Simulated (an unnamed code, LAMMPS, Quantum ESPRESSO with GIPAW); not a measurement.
# 29Si and 19F NMR of a model of amorphous fluorine-doped silica

Wanted: shifts and quadrupolar couplings for each kind of site, and the spectra that follow. The system is an amorphous fluorine-doped silica of 47 atoms, Si15F4O28.

## Step 1: A classical quench

A disordered network takes many picoseconds of dynamics to form, which is cheap only with a classical potential.

14 SiO2 and 1 SiF4 are placed at random in a cube, melted at 2600 K and cooled at 10 K/ps under a pair potential with partial charges, then annealed from 600 K and put through a short minimisation. The parameters are a working set for making starting structures, not a validated force field for this composition.

glass.data reads:

```
glass

47 atoms
3 atom types

0 8.9001 xlo xhi
0 8.9001 ylo yhi
0 8.9001 zlo zhi

Masses

1 28.085 # Si
2 18.998 # F
3 15.999 # O

Atoms # charge

1 1 2.4000 4.4821 5.5964 8.2365
2 1 2.4000 3.8668 2.1149 7.5464
3 1 2.4000 7.6987 0.5676 2.3136
4 1 2.4000 1.1145 3.1442 1.9463
5 1 2.4000 7.4727 2.7727 3.0032
6 1 2.4000 4.1737 4.3859 4.6231
7 1 2.4000 1.5706 4.9193 8.4284
8 1 2.4000 0.9541 0.4306 7.6234
9 1 2.4000 2.6904 1.8549 1.1739
10 1 2.4000 3.3070 7.9180 6.4189
11 1 2.4000 7.2297 3.6181 6.9458
12 1 2.4000 4.9119 7.2425 0.6631
13 1 2.4000 5.5099 3.3043 2.8027
14 1 2.4000 0.9656 6.4014 1.5685
15 1 2.4000 1.9680 3.5351 6.9789
16 2 -0.6000 0.7632 4.8753 3.0996
17 2 -0.6000 1.9275 6.7323 5.5200
18 2 -0.6000 0.9863 0.0071 2.6600
19 2 -0.6000 7.6820 7.5431 6.9483
20 3 -1.2000 2.8051 5.9259 3.5418
21 3 -1.2000 2.6378 8.4028 3.6338
22 3 -1.2000 4.8150 5.5795 6.1691
23 3 -1.2000 0.4459 8.6128 5.0107
24 3 -1.2000 7.7542 4.0422 1.8200
[... 20 lines left out ...]
45 3 -1.2000 6.1750 0.6106 0.0695
46 3 -1.2000 4.9088 2.7340 0.4276
47 3 -1.2000 4.0611 0.0544 8.0754
```

in.glass reads:

```
units metal
atom_style charge
boundary p p p
read_data glass.data
pair_style hybrid/overlay coul/dsf 0.25 8.0 pedone 5.5
pair_coeff * * coul/dsf
pair_coeff 1 1 pedone 0 1 1 20 # Si-Si
pair_coeff 1 2 pedone 0.272443 2.0067 2.02 1 # Si-F
pair_coeff 1 3 pedone 0.340554 2.0067 2.1 1 # Si-O
pair_coeff 2 2 pedone 0.042395 1.379316 3.404836 22 # F-F
pair_coeff 2 3 pedone 0.042395 1.379316 3.51014 22 # F-O
pair_coeff 3 3 pedone 0.042395 1.379316 3.618701 22 # O-O
neigh_modify every 1 delay 0 check yes one 4000
minimize 1e-6 1e-6 300 3000
reset_timestep 0
timestep 0.001
velocity all create 2600 5290 mom yes rot yes
thermo_style custom step temp pe press vol density
thermo 5000
fix 1 all nvt temp 2600 2600 0.1
run 20000
unfix 1
timestep 0.002
thermo 9583
dump 1 all custom 23000 quench.dump id type xs ys zs
dump_modify 1 sort id
fix 2 all nvt temp 2600 300 0.1
run 115000
unfix 2
undump 1
thermo 2500
fix 3 all npt temp 600 300 0.1 iso 1.0 1.0 1.0
run 15000
unfix 3
fix 4 all box/relax iso 0.0
minimize 1e-10 1e-8 2000 20000
write_dump all custom final.dump id type xs ys zs modify sort id
```

Command:

```console
> lmp -in in.glass -log none -nocite
```

Numbers of over 12 decimals in the logs are rounded to 6 here.

What it wrote:

```text
LAMMPS
  orthogonal box = (0 0 0) to (8.9001 8.9001 8.9001)
  47 atoms
   Step          Temp          E_pair         E_mol          TotEng         Press
         0   0             -352.99011      0             -352.99011      155957.97
       151   0             -781.48251      0             -781.48251     -37914.311
151 steps with 47 atoms
Minimization stats:
  Stopping criterion = energy tolerance
  Energy initial, next-to-last, final =
     -352.990112154368  -781.482492240352  -781.482510632206
   Step          Temp          PotEng         Press          Volume        Density
         0   2600          -781.48251     -14491.972      704.99276      2.2264146
      5000   2897.8282     -770.08322      1868.2156      704.99276      2.2264146
     10000   2329.0166     -767.7152       3631.2328      704.99276      2.2264146
     15000   2698.9914     -768.74388     -41963.157      704.99276      2.2264146
     20000   2305.9691     -771.5874      -12694.484      704.99276      2.2264146
20000 steps with 47 atoms
   Step          Temp          PotEng         Press          Volume        Density
     20000   2305.9691     -771.5874      -12694.484      704.99276      2.2264146
     28749   2245.2427     -770.76115      30067.09       704.99276      2.2264146
     38332   2623.2497     -773.08107      5430.6013      704.99276      2.2264146
     47915   2104.9948     -773.35338      39101.021      704.99276      2.2264146
     57498   1808.9279     -775.85123      6628.6801      704.99276      2.2264146
     67081   1766.5156     -779.58157      18688.278      704.99276      2.2264146
     76664   1717.2948     -778.74234     -3666.0408      704.99276      2.2264146
     86247   1060.1492     -780.5843      -11797.574      704.99276      2.2264146
     95830   1279.8622     -781.99995     -8346.6056      704.99276      2.2264146
    105413   927.75349     -782.40641      29470.08       704.99276      2.2264146
    114996   793.27008     -784.08221     -11191.974      704.99276      2.2264146
    124579   523.7072      -785.52542     -8162.2944      704.99276      2.2264146
    134162   298.79125     -786.54409      3114.8437      704.99276      2.2264146
    135000   308.23143     -786.14294      921.23318      704.99276      2.2264146
115000 steps with 47 atoms
   Step          Temp          PotEng         Press          Volume        Density
    135000   308.23143     -786.14294      921.23318      704.99276      2.2264146
    137500   495.54719     -785.617        19481.867      707.18162      2.2195234
    140000   413.79668     -785.96554     -1145.2665      700.14236      2.2418386
    142500   443.91687     -785.82547      548.35495      712.04197      2.2043731
    145000   450.42193     -786.19663     -10736.67       713.57968      2.1996228
    147500   352.68429     -786.48775      3033.8431      692.53314      2.2664708
    150000   254.82814     -786.40985     -5703.4146      698.72545      2.2463847
15000 steps with 47 atoms
WARNING: Energy due to 1 extra global DOFs will be included in minimizer energies
   Step          Temp          PotEng         Press          Volume        Density
    150000   254.82814     -786.40985     -5703.4146      698.72545      2.2463847
    150037   254.82814     -787.55888      2636.7071      693.93887      2.2618796
37 steps with 47 atoms
Minimization stats:
  Stopping criterion = energy tolerance
  Energy initial, next-to-last, final =
     -786.409853846712   -787.55887939575  -787.558879410576
```

## Step 2: Relaxation by DFT

NMR parameters follow bond lengths and angles closely, so the start is relaxed by DFT first. Cell and atoms are free.

This step: DFT, PBE, plane waves, PAW, scalar-relativistic, relaxation; PAW set soft_1 (unnamed code).

input.yaml reads:

```yaml
crystal:
  lattice:
    - [8.8533385419, 0.0, 0.0]
    - [0.0, 8.8533385419, 0.0]
    - [0.0, 0.0, 8.8533385419]
  atoms:
    - { symbol: Si, position: [0.318013, 0.901287, 0.015249] }
    - { symbol: Si, position: [0.431493, 0.229003, 0.896598] }
    - { symbol: Si, position: [0.829971, 0.936902, 0.274331] }
    - { symbol: Si, position: [0.96516, 0.468586, 0.191038] }
    - { symbol: Si, position: [0.027484, 0.188905, 0.393182] }
    - { symbol: Si, position: [0.328531, 0.578958, 0.49708] }
    - { symbol: Si, position: [0.801254, 0.645092, 0.75437] }
    - { symbol: Si, position: [0.970431, 0.862701, 0.949838] }
    - { symbol: Si, position: [0.540022, 0.079638, 0.597513] }
    - { symbol: Si, position: [0.472375, 0.772204, 0.732621] }
    - { symbol: Si, position: [0.885971, 0.110463, 0.703955] }
    - { symbol: Si, position: [0.519967, 0.767542, 0.25824] }
    - { symbol: Si, position: [0.752309, 0.353867, 0.926842] }
    - { symbol: Si, position: [0.983653, 0.691482, 0.446794] }
    - { symbol: Si, position: [0.367699, 0.247449, 0.365566] }
    - { symbol: F, position: [0.302962, 0.365171, 0.901099] }
    - { symbol: F, position: [0.407314, 0.300115, 0.193593] }
    - { symbol: F, position: [0.587504, 0.653123, 0.121692] }
    - { symbol: F, position: [0.112169, 0.541351, 0.100011] }
    - { symbol: O, position: [0.159558, 0.641787, 0.464803] }
    - { symbol: O, position: [0.455914, 0.921626, 0.622042] }
    - { symbol: O, position: [0.404665, 0.800375, 0.894105] }
    - { symbol: O, position: [0.141447, 0.879286, 0.000284] }
    - { symbol: O, position: [0.922335, 0.605143, 0.297405] }
    - { symbol: O, position: [0.39271, 0.861379, 0.174899] }
    - { symbol: O, position: [0.653641, 0.750871, 0.737684] }
    - { symbol: O, position: [0.88654, 0.104388, 0.303996] }
    - { symbol: O, position: [0.893064, 0.643038, 0.596853] }
    - { symbol: O, position: [0.34158, 0.401933, 0.456859] }
    - { symbol: O, position: [0.501694, 0.154019, 0.437477] }
    - { symbol: O, position: [0.946729, 0.859794, 0.398913] }
    - { symbol: O, position: [0.868756, 0.900589, 0.097709] }
    - { symbol: O, position: [0.466229, 0.19188, 0.722018] }
    - { symbol: O, position: [0.847309, 0.402584, 0.074437] }
    - { symbol: O, position: [0.38083, 0.636987, 0.658196] }
    - { symbol: O, position: [0.365543, 0.074296, 0.963339] }
    - { symbol: O, position: [0.665581, 0.868629, 0.298792] }
    - { symbol: O, position: [0.946399, 0.970528, 0.800001] }
    - { symbol: O, position: [0.015092, 0.349941, 0.312147] }
    - { symbol: O, position: [0.914645, 0.702481, 0.885101] }
    - { symbol: O, position: [0.210243, 0.159336, 0.364778] }
    - { symbol: O, position: [0.717691, 0.064391, 0.635196] }
    - { symbol: O, position: [0.858408, 0.244652, 0.823141] }
    - { symbol: O, position: [0.455132, 0.664118, 0.384615] }
    - { symbol: O, position: [0.723963, 0.490416, 0.809135] }
    - { symbol: O, position: [0.595862, 0.271758, 0.958213] }
    - { symbol: O, position: [0.990665, 0.166702, 0.568492] }
  symmetry: { detect: false }
kpoints:
  mp_grid: { grid: [2, 2, 2] }
scf:
  occupations: { method: fermi_dirac, width: 0.05 }
hamiltonian:
  xc: pbe
  pseudopotentials: { kind: paw, paw: { folder: soft_1 } }
output:
  forces: true
  stress: true
relax:
  f_tol: 0.04
  max_steps: 100
  escape_saddle: false
  cell: { stress_tol: 0.4, fix: [] }
```

Command:

```console
> dft run input.yaml --threads 4 --pin off --max-ram 16384MiB --backend cpu --events-out ev --progress --plain --runs-dir out
```

What it wrote:

```text
Engine: dft, aarch64-unknown-linux-gnu
Pseudopotentials: kind: paw
Pseudopotential: Si, paw, valence charge 4, recommended cutoff 420 eV (normal), soft_1/Si.paw
Pseudopotential: F, paw, valence charge 7, recommended cutoff 420 eV (normal), soft_1/F.paw
Pseudopotential: O, paw, valence charge 6, recommended cutoff 420 eV (normal), soft_1/O.paw
Functional definition: PBE
  parameter kappa = 0.804
  parameter beta = 0.066725
  exchange = pbe_x(kappa = kappa, mu = beta*pi^2/3)
  correlation = pbe_c(beta = beta)
Crystal: 47 atoms, lattice volume = 693.939 Å³
Basis set: ecut = 420 eV, 13517 PW (Γ), exchange–correlation on 120×120×120 points (8 copies of the dense FFT grid, shifted against one another)
Bands: 175, of which v1, the nominal top of the filled ones, is band 128 counted from 1 (127 counted from 0)
Symmetry: 1 space group operations
k-points: 8
Non-local potential: Si, projectors of the file, l = 0: 2, l = 1: 2, l = 2: 1
Non-local potential: F, projectors of the file, l = 0: 2, l = 1: 2, l = 2: 1
Non-local potential: O, projectors of the file, l = 0: 2, l = 1: 2, l = 2: 1
PAW form: soft (Blöchl's): semilocal exchange-correlation on the pseudo side does not see the compensation charge
PAW one-centre angular grid: Si, 110 points (default); XC on 64 Gauss nodes
PAW one-centre angular grid: F, 110 points (default); XC on 64 Gauss nodes
PAW one-centre angular grid: O, 110 points (default); XC on 64 Gauss nodes
Initial density: superposition of atomic densities (chi_scale 0.1, normalization cell, long waves 6 % of neutral atoms (reshape's long-wave potential 1.06 eV rms, cloud 1.77 Å wide))
Initial wavefunctions: pseudopotential atomic-orbital guess
Functional: x = pbe(κ = 0.804, μ = 0.219515), c = pbe(β = 0.066725)
SCF iter   1: F=—  HF=-28746.451776 eV  |F-HF|=—  |Δ(HF+E_count)|=         —  Δρ=1.42e-1  dr2=1.32e2  ethr=3.10e-3  ⟨swp⟩=6.0  Hψ=6279  notcnv=0  defer=228
preconditioner: auto → Resta (q_TF=auto, 2.311 Å⁻¹)  ε∞=2.9  [insulator: Δε(μ)=1.641 eV  Ē_g=14.299 eV  σ=0.050 eV  W_gap=1.00  n_scr=146 (ndim 8)  ℏωp=19.9 eV  f_vac=0.151  D(μ)=0.00/eV (n_scr^D=0)  ε∞_Penn≈2.9]
SCF iter   2: F=—  HF=-28709.517869 eV  |F-HF|=—  |Δ(HF+E_count)|=    3.69e1  Δρ=4.91e-2  dr2=9.78e0  ethr=3.10e-3  ⟨swp⟩=4.0  Hψ=3487  notcnv=0  defer=330
SCF iter   3: F=—  HF=-28707.738113 eV  |F-HF|=—  |Δ(HF+E_count)|=    1.78e0  Δρ=2.24e-2  dr2=2.98e0  ethr=3.10e-3  ⟨swp⟩=2.2  Hψ=2691  notcnv=0  defer=331
SCF iter   4: F=—  HF=-28707.236715 eV  |F-HF|=—  |Δ(HF+E_count)|=   5.01e-1  Δρ=9.66e-3  dr2=5.10e-1  ethr=1.16e-3  ⟨swp⟩=3.8  Hψ=2269  notcnv=0  defer=329
SCF iter   5: F=—  HF=-28707.132706 eV  |F-HF|=—  |Δ(HF+E_count)|=   1.04e-1  Δρ=2.15e-3  dr2=3.55e-2  ethr=1.99e-4  ⟨swp⟩=3.6  Hψ=2717  notcnv=0  defer=328
SCF iter   6: F=—  HF=-28707.146498 eV  |F-HF|=—  |Δ(HF+E_count)|=   1.38e-2  Δρ=6.60e-4  dr2=2.69e-3  ethr=1.39e-5  ⟨swp⟩=2.1  Hψ=1666  notcnv=0  defer=328
SCF iter   7: F=—  HF=-28707.146609 eV  |F-HF|=—  |Δ(HF+E_count)|=   1.11e-4  Δρ=3.41e-4  dr2=6.23e-4  ethr=1.05e-6  ⟨swp⟩=2.0  Hψ=2131  notcnv=0  defer=328
SCF iter   8: F=—  HF=-28707.146566 eV  |F-HF|=—  |Δ(HF+E_count)|=   4.34e-5  Δρ=6.48e-5  dr2=3.46e-5  ethr=2.43e-7  ⟨swp⟩=2.0  Hψ=2102  notcnv=0  defer=328
SCF iter   9: F=—  HF=-28707.146189 eV  |F-HF|=—  |Δ(HF+E_count)|=   3.77e-4  Δρ=3.86e-5  dr2=7.82e-6  ethr=1.35e-8  ⟨swp⟩=2.0  Hψ=2406  notcnv=0  defer=328
SCF iter  10: F=—  HF=-28707.146187 eV  |F-HF|=—  |Δ(HF+E_count)|=   1.29e-6  Δρ=1.21e-5  dr2=9.33e-7  ethr=3.05e-9  ⟨swp⟩=2.0  Hψ=2092  notcnv=0  defer=328
SCF iter  11: F=—  HF=-28707.146188 eV  |F-HF|=—  |Δ(HF+E_count)|=   1.25e-7  Δρ=4.41e-6  dr2=1.33e-7  ethr=3.64e-10  ⟨swp⟩=2.0  Hψ=2084  notcnv=0  defer=328
SCF iter  12: F=-28707.146188 eV  HF=-28707.146188 eV  |F-HF|=1.29e-8  |Δ(HF+E_count)|=   1.98e-8  Δρ=2.31e-6  dr2=2.42e-8  ethr=3.91e-11  ⟨swp⟩=5.0  Hψ=4842  notcnv=0
[...]
E_nonlocal   = 2137.853535
  E_hartree    = 7832.408217
  E_xc         = -3172.461864
  E_vxc        = -3686.995804  (∫ρ·V_xc dr)
  E_paw        = -13082.682044  (= ΣΔE_a)
  E_vpaw       = -1570.852272  (= ΣTr[D̂ρ^β])
  E_aug_tail   = 0.026131  (compensation charges beyond the density's cutoff)
  E_ewald      = -8171.266943
  E_smearing   = -0.000000  (= −TS)
  E_closure    = -0.000000  (closes the sum)
  Σ components = -28710.812797   (vs F -28710.812797, Δ=0.00e0)
--- Forces (eV/Å), atoms counted from 1 ---
  atom   1  Si     0.01784244     0.01476647     0.00153561
  atom   2  Si     0.01607592    -0.02841563    -0.02276159
  atom   3  Si    -0.00392185     0.01033986    -0.00542256
  atom   4  Si    -0.00596612     0.00484194     0.01611910
  atom   5  Si     0.00386991     0.01156726    -0.00165320
  atom   6  Si     0.01179777    -0.00922466     0.00106917
  atom   7  Si    -0.00658781    -0.00174610     0.01089359
  atom   8  Si    -0.00178006    -0.00067526    -0.01330161
  atom   9  Si    -0.01708348     0.00996557     0.00778914
  atom  10  Si     0.00314544     0.01078136     0.00365620
  atom  11  Si     0.00904094     0.00033852    -0.00465823
  atom  12  Si    -0.01068474    -0.00927699    -0.00382040
  atom  13  Si    -0.00887234    -0.00517083    -0.00458607
  atom  14  Si    -0.00576881    -0.00227318    -0.00821919
[...]
atom  43  O     -0.01034070     0.01459933     0.01053087
  atom  44  O      0.00261855     0.00278334     0.00074988
  atom  45  O      0.00340813     0.01711621    -0.00357867
  atom  46  O      0.02269167     0.01497149     0.00245393
  atom  47  O      0.00050893     0.00055220    -0.00546643
  max |Σ_I F_I| component: 1.98e-5 eV/Å
--- Stress (GPa, compression-positive) ---
        0.014807      -0.052984      -0.012603
       -0.052994       0.132920       0.012133
       -0.012599       0.012131       0.049673
  P = ⅓ Tr σ = 0.0658 GPa (0.658 kbar)
--- Relaxed structure (13 steps of the walk, 12 accepted, 2 SCFs on fresh bases) ---
  F+E_penalty+E_count = -28710.81279653 eV   max|allowed force component| = 3.563e-2 eV/Å   (the final SCF, on the basis selected at the relaxed cell)
  cell:  # Å, volume = 741.7484 Å³
    - [8.506565, -0.347061, -0.122493]
    - [-0.347061, 9.760845, 0.073665]
    - [-0.122493, 0.073665, 8.948588]
  atoms:
    - { symbol: Si, position: [0.363435, 0.909480, -0.0026698] }
    - { symbol: Si, position: [0.415912, 0.200664, 0.896108] }
    - { symbol: Si, position: [0.867844, 0.909834, 0.274583] }
    - { symbol: Si, position: [0.923594, 0.442660, 0.216928] }
    - { symbol: Si, position: [-0.00449676, 0.190368, 0.413019] }
    - { symbol: Si, position: [0.344633, 0.581111, 0.478303] }
    - { symbol: Si, position: [0.821436, 0.665680, 0.743539] }
    - { symbol: Si, position: [0.987205, 0.894388, 0.939261] }
    - { symbol: Si, position: [0.507080, 0.081607, 0.605287] }
    - { symbol: Si, position: [0.491095, 0.787155, 0.698847] }
    - { symbol: Si, position: [0.864973, 0.141186, 0.731946] }
    - { symbol: Si, position: [0.542235, 0.749070, 0.230781] }
    - { symbol: Si, position: [0.743768, 0.378476, 0.912205] }
    - { symbol: Si, position: [0.989951, 0.666314, 0.429736] }
    - { symbol: Si, position: [0.355143, 0.274944, 0.387601] }
    - { symbol: F, position: [0.258195, 0.267632, 0.933775] }
    - { symbol: F, position: [0.411830, 0.318764, 0.224754] }
    - { symbol: F, position: [0.608476, 0.659183, 0.102889] }
    - { symbol: F, position: [0.093914, 0.458757, 0.145270] }
    - { symbol: O, position: [0.167220, 0.616955, 0.431365] }
    - { symbol: O, position: [0.460317, 0.917080, 0.584972] }
    - { symbol: O, position: [0.437968, 0.824866, 0.865001] }
    - { symbol: O, position: [0.175535, 0.911987, -0.029559] }
    - { symbol: O, position: [0.887222, 0.585096, 0.296147] }
    - { symbol: O, position: [0.403590, 0.835881, 0.156774] }
    - { symbol: O, position: [0.677377, 0.761131, 0.702467] }
    - { symbol: O, position: [0.892317, 0.067921, 0.327026] }
    - { symbol: O, position: [0.913141, 0.636011, 0.591630] }
    - { symbol: O, position: [0.354531, 0.414422, 0.486276] }
    - { symbol: O, position: [0.480987, 0.169009, 0.451340] }
    - { symbol: O, position: [0.989224, 0.827968, 0.382122] }
    - { symbol: O, position: [0.900467, 0.900298, 0.097695] }
    - { symbol: O, position: [0.392078, 0.144190, 0.725856] }
[...]
- { symbol: O, position: [0.858390, 0.272519, 0.839920] }
    - { symbol: O, position: [0.470506, 0.645724, 0.358281] }
    - { symbol: O, position: [0.754578, 0.520473, 0.815773] }
    - { symbol: O, position: [0.561808, 0.315268, 0.908715] }
    - { symbol: O, position: [0.980651, 0.178763, 0.593361] }
[key lines of the parts left out:]
SCF converged after 4 iterations
Free energy (F): -28710.812797 eV
Fermi energy:    3.142080 eV
```

It took 4.6 min on 4 threads of Arm Neoverse V1, shared host; peak memory 2.9 GiB.

Step by step:

| step | energy less that of the first step (eV) | largest force component (eV/Å) | pressure (GPa) | volume (Å³) |
| --- | --- | --- | --- | --- |
| 1 | 0.0000 | 2.9640 | 4.23 | 693.94 |
| 2 | -1.6007 | 2.2986 | 1.60 | 718.14 |
| 3 | -2.9934 | 0.6496 | 0.45 | 727.91 |
| 4 | -3.1953 | 0.2015 | -0.10 | 729.02 |
| 5 | -3.2728 | 0.0930 | -0.01 | 726.78 |
| 6 | -3.3075 | 0.2106 | 0.04 | 725.81 |
| 7 | -3.3290 | 0.3068 | 0.00 | 725.14 |
| 8 | -3.3364 | 0.1010 | -0.02 | 726.41 |
| 9 | -3.3381 | 0.0087 | 0.00 | 726.23 |
| 10* | -3.5842 | 0.0082 | 0.52 | 726.23 |
| 11 | -3.4920 | 0.5922 | -1.84 | 739.28 |
| 12 | -3.6225 | 0.0272 | 0.12 | 735.89 |
| 13 | -3.6191 | 0.1332 | -0.29 | 741.88 |
| 14 | -3.6263 | 0.0351 | 0.03 | 741.75 |
| 15* | -3.6666 | 0.0356 | 0.07 | 741.75 |

Relaxation steps marked * repeat the geometry before them on a plane-wave basis chosen anew for their cell, so energy and pressure can jump there. Relaxation step 11 was tried and not accepted.

| cell as run | before | after | change |
| --- | --- | --- | --- |
| a (Å) | 8.853 | 8.515 | -3.8 % |
| b (Å) | 8.853 | 9.767 | +10.3 % |
| c (Å) | 8.853 | 8.950 | +1.1 % |
| α (°) | 90.00 | 89.07 | -1.0 % |
| β (°) | 90.00 | 91.63 | +1.8 % |
| γ (°) | 90.00 | 94.38 | +4.9 % |
| volume (Å³/atom) | 14.76 | 15.78 | +6.9 % |

The atoms that moved most (Å, as changes of fractional coordinates times the final cell):

| atom | dx | dy | dz | length |
| --- | --- | --- | --- | --- |
| F16 | -0.351 | -0.934 | 0.291 | 1.039 |
| F19 | -0.132 | -0.797 | 0.401 | 0.902 |
| O39 | -0.776 | -0.156 | 0.364 | 0.872 |
| O33 | -0.615 | -0.439 | 0.040 | 0.757 |
| O36 | 0.641 | -0.083 | 0.365 | 0.742 |
| O46 | -0.299 | 0.433 | -0.436 | 0.683 |
| O38 | -0.141 | 0.446 | 0.257 | 0.534 |
| O31 | 0.375 | -0.327 | -0.158 | 0.521 |

(Continued in part 2 of 3.)

[Banner, clock, file and message-heading lines were taken out of the pw.x and gipaw.x logs.]

[Logs are printed without paths, hosts, clocks, repeated set-up lines and the standing remarks that a program may print on its own settings, such as how far it seeks lower states.]

[Hosts, paths, dates, database ids (printed as entryN), source tags and the programs' standing remarks are cut or masked in the printed files.]

[Where a shifted k mesh is named, it is that of the shielding runs; field gradients and relaxations by the unnamed code can have run on the unshifted mesh.]

[This study's Quantum ESPRESSO runs used a patched development version (8.0dev).]
